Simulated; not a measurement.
# Calculated records

```json
{"subject": "Simulated STM of Ti2NCl2 MXene, 2 layers, AA", "lattice_ang": [[3.199, 0.0, 0.0], [-1.5995, 2.7704, -0.0], [0.0, 0.0, 30.8166]], "atoms": [["Cl", 0.3333, 0.6667, 0.2758], ["Ti", 0.6667, 0.3333, 0.3304], ["N", 0.0, 1.0, 0.3633], ["Ti", 0.3333, 0.6667, 0.3963], ["Cl", 0.6667, 0.3333, 0.4506], ["Cl", 0.3333, 0.6667, 0.5494], ["Ti", 0.6667, 0.3333, 0.6037], ["N", 1.0, 0.0, 0.6367], ["Ti", 0.3333, 0.6667, 0.6696], ["Cl", 0.6667, 0.3333, 0.7242]], "method": "plane-wave DFT, PBE-D3(BJ), built-in PAW; Tersoff-Hamann images (and 1 further level or step)", "program": "unnamed code", "settings_of_one_run": "cutoff 420 eV, 24×24×1 k-mesh, Fermi-Dirac occupations, smearing width 0.05 eV, surface Ti2NCl2 MXene, 2 layers, AA, biases (-0.8, -2, -3, 0.8, 2, 3) V, heights (3, 4.5) Å", "cost": "4 runs, 6.4 min in all on 4 threads of Arm Neoverse V2, shared host (the runs of this entry)", "notes": "The program’s warnings: xc potential rough in thin density. The first relaxation ran with spin and lost its moment, and the later runs have none; other magnetic states were not tried. The MXene’s terminations sit over the metal atoms of its far layer; the site over carbon or nitrogen, which some compounds prefer, was not run.", "results": {"work_function": "4.28 eV", "filled_states_sample_bias_minus_0p8_v_setpoint_the_mean_density_at_3_a": "corrugation 0.27 Å, highest over Cl", "filled_states_sample_bias_minus_0p8_v_setpoint_the_mean_density_at_4p5_a": "corrugation 0.083 Å, highest 1.9 Å off the nearest upper atom (Cl)", "filled_states_sample_bias_minus_2_v_setpoint_the_mean_density_at_3_a": "corrugation 0.28 Å, highest over Cl", "filled_states_sample_bias_minus_2_v_setpoint_the_mean_density_at_4p5_a": "corrugation 0.084 Å, highest over Cl", "filled_states_sample_bias_minus_3_v_setpoint_the_mean_density_at_3_a": "corrugation 0.29 Å, highest over Cl", "filled_states_sample_bias_minus_3_v_setpoint_the_mean_density_at_4p5_a": "corrugation 0.090 Å, highest over Cl", "empty_states_sample_bias_plus_0p8_v_setpoint_the_mean_density_at_3_a": "corrugation 0.10 Å, highest over Cl", "empty_states_sample_bias_plus_0p8_v_setpoint_the_mean_density_at_4p5_a": "corrugation 0.013 Å, highest over Cl", "empty_states_sample_bias_plus_2_v_setpoint_the_mean_density_at_3_a": "corrugation 0.077 Å, highest over Cl", "empty_states_sample_bias_plus_2_v_setpoint_the_mean_density_at_4p5_a": "corrugation 0.0088 Å, too flat to name a site", "empty_states_sample_bias_plus_3_v_setpoint_the_mean_density_at_3_a": "corrugation 0.13 Å, highest over Cl", "empty_states_sample_bias_plus_3_v_setpoint_the_mean_density_at_4p5_a": "corrugation 0.045 Å, highest over Cl"}}
```

[Logs are printed without paths, hosts, clocks, repeated set-up lines and the standing remarks that a program may print on its own settings, such as how far it seeks lower states.]

[Hosts, paths, dates, database ids (printed as entryN), source tags and the programs' standing remarks are cut or masked in the printed files.]
